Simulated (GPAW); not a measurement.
## 1T-PbClBr monolayer: dipole along the normal against field, fitted and tested on a withheld row

System: 1T-PbClBr monolayer, 1 Br, 1 Pb and 1 Cl in the cell. Cell as run: a = 4.431, b = 4.431, c = 21.158 Å, angles 90.0, 90.0, 120.0°, 3 atoms. From the study “Screening of a field by 1T-PbClBr monolayer”.

Method: GPAW, PAW setups; layer in a repeated cell with vacuum, relaxation of atoms and in-plane cell; induced dipole against applied field (GPAW 26.7.0). Settings shared by all rows: cutoff 400 eV. The levels nearest the Fermi level on the mesh lie 2.89 eV apart, so the slab is gapped there: the smearing puts the Fermi level inside the gap, and from either face the ionisation energy is the work function plus 1.8 eV. Both are Kohn-Sham levels on the mesh, and semilocal gaps are too small, so the affinity tends to come out too large and the ionisation energy too small. The layer's cell and atoms come from the relaxation; spin-orbit coupling and temperature are left out.

The table, with one value held back:

```tsv
field (V/Å)	dipole along the normal (e·Å)
-0.2	-0.0867
-0.1	-0.0461
-0.05	-0.0258
0	-0.0055
0.05	?
0.1	0.0351
0.2	0.0757
0.3	0.1164
```

**Question.** What dipole along the normal should the row at field = 0.05 V/Å hold? Fit a suitable law to the other rows.

**Law.** In a weak field the induced dipole is proportional to the field, so the points should lie on a straight line whose intercept is the permanent dipole. In symbols, p = c0 + c1 F, with dipole along the normal in e·Å.

**Fit.** Least squares on 7 rows: the means are 0.0357143 for F and 0.00901429 for the value; the sums about the means are Sxx = 0.183571 and Sxy = 0.0745564. So c1 = Sxy/Sxx = 0.406144 and c0 = 0.00901429 − c1 × 0.0357143 = -0.0054909.

```tsv
field (V/Å)	computed	fit	computed − fit
-0.2	-0.0867	-0.08672	0.00002
-0.1	-0.0461	-0.04611	0.00001
-0.05	-0.0258	-0.02580	0.00000
0	-0.0055	-0.00549	-0.00001
0.1	0.0351	0.03512	-0.00002
0.2	0.0757	0.07574	-0.00004
0.3	0.1164	0.11635	0.00005
```

The slope, 0.406 e Å²/V, is the response of the cell; times 14.40 eV Å it is a polarisability volume α of 5.85 Å³. Over the cell's area of 17 Å², 4πα/A = 4.32 Å, which in a slab model is d (1 − 1/ε).

**Prediction.** At field = 0.05 V/Å the law predicts 0.01482 e·Å. The computed value is 0.0148 e·Å, within one unit of its last digit of the prediction. The row lies between fitted rows, so this is an interpolation. The miss is of the size of the rounding of the printed values.

Measured cost of this study's runs, whether or not they are used above (GPAW, whole script, PBE, PbBrCl, 3 atoms, k-mesh 9×9, cutoff 400 eV): 8 runs, 43 s to 1.9 min each, on 1 thread of Intel Xeon at 2.80GHz (Skylake/Cascade Lake), shared host.

[Logs are printed without paths, hosts, clocks, repeated set-up lines and the standing remarks that a program may print on its own settings, such as how far it seeks lower states.]

[Hosts, paths, dates, database ids (printed as entryN), source tags and the programs' standing remarks are cut or masked in the printed files.]
